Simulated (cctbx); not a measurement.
## Solving a structure by charge flipping

Cell a = 3.4070 Å, b = 16.6890 Å, c = 3.6980 Å, α = 90.00°, β = 90.00°, γ = 90.00°; space group Cmcm (no. 63); content Tb4 Co4 Mn4.

The data are simulated with cctbx, not measured: Mo Kα, λ = 0.71073 Å, to d = 0.75 Å, 80 % of the full sphere, strongest reflection 20000 counts, noise from counting, a 1.5 % proportional error and a noise floor of 2 counts (s.d.); no absorption, and some extinction, which the refinements don't model.

1 earlier start (other random phases, and plain and normalised amplitudes in turn) led nowhere (symmetry correlation 0.80).

Charge flipping in P1 on plain amplitudes to 0.9 Å, δ = 1.1 σ, 20 % of the reflections treated as weak, 300 cycles:

```text
cycle      R  skewness
    0  0.540     0.16
   25  0.315     3.44
   50  0.313     3.15
   75  0.325     3.18
  100  0.335     2.95
  125  0.337     3.37
  150  0.288     3.02
  175  0.322     2.89
  200  0.311     3.08
  225  0.322     3.02
  250  0.319     2.92
  275  0.300     2.99
origin shift          correlation  skewness
 0.241  0.194  0.291      0.859      3.91
 0.231  0.370  0.282      0.857      4.48
 0.240  0.275  0.295      0.847      2.17
 0.248  0.095  0.292      0.834      2.50
taken: symmetry correlation 0.857, skewness 4.48
peak      x       y       z  mult  height/sigma
Q1    0.0000  0.0867  0.2500    4     12.4
Q2    0.0000  0.4580  0.2500    4      6.0
Q3    0.0000  0.2893  0.2500    4      4.7
Q4    0.0000  0.2026  0.7500    4      2.2
Q5    0.0000  0.2632  0.6203    8      1.9
Q6    0.1773  0.2201  0.2500    8      1.6
Q7    0.0000  0.1333  0.5970    8      1.4
Q8    0.0000  0.0103  0.2500    4      1.3
```

The origin is taken among those within 0.04 of the best correlation, by the skewness of the map.

It took 0.47 s on 1 thread of Arm Neoverse N1 (shared host), peak memory 0.07 GiB.

**Question.** Which peaks are atoms, and which elements?

Heights go roughly as Z and multiplicities must add up to the content. First model: Q1 = Tb1 (4 in the cell, height 12.4), Q2 = Co1 (4 in the cell, height 6.0) and Q3 = Mn1 (4 in the cell, height 4.7). Against the true structure, Q1 is Tb, Q2 is Co and Q3 is Mn; the other peaks are not atoms.

Least squares on F², isotropic:

```text
Rint 0.016, 172 unique reflections to 0.76 A
cycle     R1     wR2    GooF  max shift (A)
   1  0.1806  0.3676  27.167   0.09346
   2  0.0065  0.0141   1.041   0.00000
final R1 0.0065 wR2 0.0141 GooF 1.041  parameters 6  data/parameter 28.7
atom        x        y        z      Ueq    occ   su(xyz)  su(Uiso or U11)
Tb1    0.00000  0.08740  0.25000   0.0027  1.000  0.00001  0.0001
Co1    0.00000  0.45461  0.25000   0.0043  1.000  0.00003  0.0001
Mn1    0.00000  0.29490  0.25000   0.0043  1.000  0.00003  0.0001
difference map: max 0.47 min -0.67 rms 0.12
Q1    0.0000  0.2012  0.7500    4    0.48  1.70 A from Mn1
Q2    0.0000  0.1083  0.5464    8    0.35  1.15 A from Tb1
Q3    0.0000  0.0220  0.2500    4    0.35  1.09 A from Tb1
Q4    0.0000  0.3442  0.2500    4    0.31  0.82 A from Mn1
Q5    0.2212  0.4777  0.6077   16    0.30  1.46 A from Co1
```

Anisotropic refinement:

```text
Rint 0.016, 172 unique reflections to 0.76 A
cycle     R1     wR2    GooF  max shift (A)
   1  0.0073  0.0155   1.166   0.00011
   2  0.0064  0.0140   1.052   0.00000
final R1 0.0064 wR2 0.0140 GooF 1.052  parameters 12  data/parameter 14.3
atom        x        y        z      Ueq    occ   su(xyz)  su(Uiso or U11)
Tb1    0.00000  0.08740  0.25000   0.0027  1.000  0.00001  0.0001
Co1    0.00000  0.45460  0.25000   0.0043  1.000  0.00003  0.0002
Mn1    0.00000  0.29490  0.25000   0.0043  1.000  0.00003  0.0002
difference map: max 0.46 min -0.66 rms 0.12
Q1    0.0000  0.2014  0.7500    4    0.46  1.70 A from Mn1
Q2    0.0000  0.1081  0.5444    8    0.36  1.14 A from Tb1
Q3    0.0000  0.0220  0.2500    4    0.34  1.09 A from Tb1
Q4    0.0000  0.3444  0.2500    4    0.31  0.83 A from Mn1
Q5    0.2177  0.4772  0.6054   16    0.30  1.46 A from Co1
Q6    0.0000  0.1600  0.0077    8    0.26  1.51 A from Tb1
```

**Reading.** The refinement ends at R1 = 0.0064, wR2 = 0.0140, GooF = 1.05, with difference density between -0.66 and 0.46 e/Å³. Every site matches the true model in element, within 0.001 Å r.m.s., up to an allowed shift of origin.

True model:

| atom | mult. | x | y | z | Ueq (Å²) |
| --- | --- | --- | --- | --- | --- |
| Tb1 | 4 | 0 | 0.5874 | 1/4 | 0.0029 |
| Co1 | 4 | 0 | 0.9546 | 1/4 | 0.0044 |
| Mn1 | 4 | 0 | 0.7949 | 1/4 | 0.0044 |

The model was made for the exercise: a known structure type with other elements put in, its volume estimated, not relaxed; displacement parameters are assumed.

[Middle refinement cycles are left out of these outputs.]

[Logs are printed without paths, hosts, clocks, repeated set-up lines and the standing remarks that a program may print on its own settings, such as how far it seeks lower states.]
